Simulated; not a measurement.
# 4-layer 1T-CdI2 (AA) in a perpendicular field, part 2 of 2

What dipole does a perpendicular field induce in the 4-layer 1T-CdI2 (AA), and does the gap follow? A positive field points along +c.

Plane-wave DFT, PBE-D3(BJ), built-in PAW (set soft_1); PAW set soft_1.

So far, gap along the path (eV): step 3 (single point, field 0) 2.33; step 4 (field 0.1 V/Å) 2.02; step 5 (field -0.1 V/Å) 2.02; step 6 (field 0.2 V/Å) 1.62.

### 7. Atoms held, field 0.3 V/Å

input.yaml

```yaml
crystal:
  lattice:
    - [4.2427021475, 0.0, 0.0]
    - [-2.1213510738, 3.6742878405, 0.0]
    - [0.0, 0.0, 41.9678365361]
  atoms:
    - { symbol: I, position: [0.6666666667, 0.3333333333, 0.2144499394] }
    - { symbol: Cd, position: [0.0, 0.0, 0.2558386156] }
    - { symbol: I, position: [0.3333333333, 0.6666666667, 0.2970903871] }
    - { symbol: I, position: [0.6666666667, 0.3333333333, 0.3774183886] }
    - { symbol: Cd, position: [0.0, 0.0, 0.418640238] }
    - { symbol: I, position: [0.3333333333, 0.6666666667, 0.459862732] }
    - { symbol: I, position: [0.6666666667, 0.3333333333, 0.540137268] }
    - { symbol: Cd, position: [0.0, 0.0, 0.581359762] }
    - { symbol: I, position: [0.3333333333, 0.6666666667, 0.6225816114] }
    - { symbol: I, position: [0.6666666667, 0.3333333333, 0.7029096129] }
    - { symbol: Cd, position: [0.0, 0.0, 0.7441613844] }
    - { symbol: I, position: [0.3333333333, 0.6666666667, 0.7855500606] }
kpoints:
  mp_grid: { grid: [12, 12, 1] }
  band_path:
    path: [[0, 0, 0], [0.5, 0, 0], [0.33333333, 0.33333333, 0], [0, 0, 0]]
    npoints: 16
hamiltonian:
  xc: pbe
  dispersion: d3bj
  pseudopotentials: { kind: paw, paw: { folder: soft_1 } }
scf:
  occupations: { method: fermi_dirac, width: 0.02585 }
  convergence: { dr2_threshold: 1.0e-10 }
efield:
  axis: 3
  dipole_correction: true
  ramp_position: 0.97
  ramp_width: 0.06
  amplitude: 0.3
output:
  write_potential: true
  write_density: true
  volumetric_format: npy
```

Started as:

```
$ dft run input.yaml --threads 4 --pin off --max-ram 12288MiB --backend cpu --events-out ev --progress --plain --runs-dir out
```

The job ended after 91 s (4 threads of Intel Xeon Platinum 8488C (Sapphire Rapids), shared host; peak memory 3.3 GiB).

The dipole is 0.564 e·Å, and the gap 1.207 eV.

### 8. Response, atoms held

This step: plane-wave DFT, PBE-D3(BJ), built-in PAW (set soft_1); response to a field along the normal, atoms held; PAW set soft_1.

The dipoles give the slope, and the difference of two potentials shows where the field is screened.

Numbers from this step:

```
equivalent conductor thickness p/(ε₀AE) : 21.81 Å
distance between the outer atoms        : 23.97 Å
```

The dipole of the cell by applied field:

```
applied field (V/Å)  dipole of the cell (e·Å)
             -0.100                    -0.188
              0.000                         0
              0.100                     0.188
              0.200                     0.376
              0.300                     0.564
```

Local field over the applied field, running mean. From the potentials at -0.1 and 0.1 V/Å; running mean over 2.8 Å. Local field over applied field against z:

```
z (Å)  local field over applied field
    5                           0.994
    6                           0.951
    7                           0.762
    8                           0.450
    9                           0.190
   10                           0.124
   11                           0.120
   12                           0.136
   13                           0.247
   14                           0.344
   15                           0.290
   16                           0.155
   17                           0.119
   18                           0.118
   19                           0.144
   20                           0.271
   21                           0.345
   22                           0.267
   23                           0.141
   24                           0.117
   25                           0.119
   26                           0.158
   27                           0.294
   28                           0.343
   29                           0.242
   30                           0.134
   31                           0.120
   32                           0.124
   33                           0.196
   34                           0.460
   35                           0.770
   36                           0.954
   37                           0.994
```

Electrons, planar mean, per unit field. The induced electron density by z:

```
z (Å)  induced electron density (e/Å³ per V/Å)
    5                                   2.0e-5
    6                                   1.9e-4
    7                                  0.00134
    8                                  0.00328
    9                                   8.3e-4
   10                                 -0.00109
   11                                   5.8e-4
   12                                   1.7e-4
   13                                 -0.00149
   14                                  -7.7e-4
   15                                  0.00222
   16                                   4.0e-4
   17                                  -9.8e-4
   18                                   8.1e-4
   19                                  -1.1e-4
   20                                 -0.00186
   21                                   8.1e-5
   22                                  0.00178
   23                                   4.6e-5
   24                                  -7.7e-4
   25                                  0.00100
   26                                  -4.8e-4
   27                                 -0.00226
   28                                   9.2e-4
   29                                  0.00143
   30                                  -2.2e-4
   31                                  -5.2e-4
   32                                  0.00107
   33                                  -9.0e-4
   34                                 -0.00331
   35                                 -0.00127
   36                                  -1.8e-4
   37                                  -1.9e-5
```

The smaller of the gaps on the path and on the k-mesh, counted as 0 under 0.03 eV. The gap by applied field:

```
applied field (V/Å)  gap (eV)
             -0.100      2.02
              0.000      2.33
              0.100      2.02
              0.200      1.62
              0.300      1.21
```

By hand: between -0.1 and 0.1 V/Å the dipole changes by 0.3757 e·Å, a slope of 1.879 e·Å²/V. A perfect conductor of thickness t has p = ε₀AEt, so t = 180.95 × 1.879 / 15.589 = 21.81 Å (e/ε₀ = 180.95 V·Å, A in Å²).

The induced dipole is that of a conductor 21.81 Å thick.

### 9. Outcome

* gap without field: 2.33 eV
* ionisation energy, upper face: 6.24 eV
* electron affinity, upper face: 3.91 eV
* equivalent conductor thickness, atoms held: 21.8 Å

The induced dipole equals that of a perfect conductor 21.81 Å thick, while the outer atoms lie 23.97 Å apart; an out-of-plane ε follows only once a thickness t is chosen, by 1 − 1/ε = 21.81 Å / t. The gap goes from 2.33 eV to 1.21 eV at 0.3 V/Å. With the field reversed the gap is 2.02 eV at -0.1 V/Å. Semilocal functionals give gaps that are too small, and excitons are not included. Atoms moved by up to 2.2 Å in the relaxation, so the end structure is to be read from its coordinates and not from the name. Spin-orbit coupling is left out, which matters for the bands of elements this heavy.

[Logs are printed without paths, hosts, clocks, repeated set-up lines and the standing remarks that a program may print on its own settings, such as how far it seeks lower states.]

[Hosts, paths, dates, database ids (printed as entryN), source tags and the programs' standing remarks are cut or masked in the printed files.]

[Maps of the electrostatic potential energy from the program leave out the sawtooth potential of an applied field or a dipole correction, so their vacuum need not be flat; planar profiles and work functions include it.]
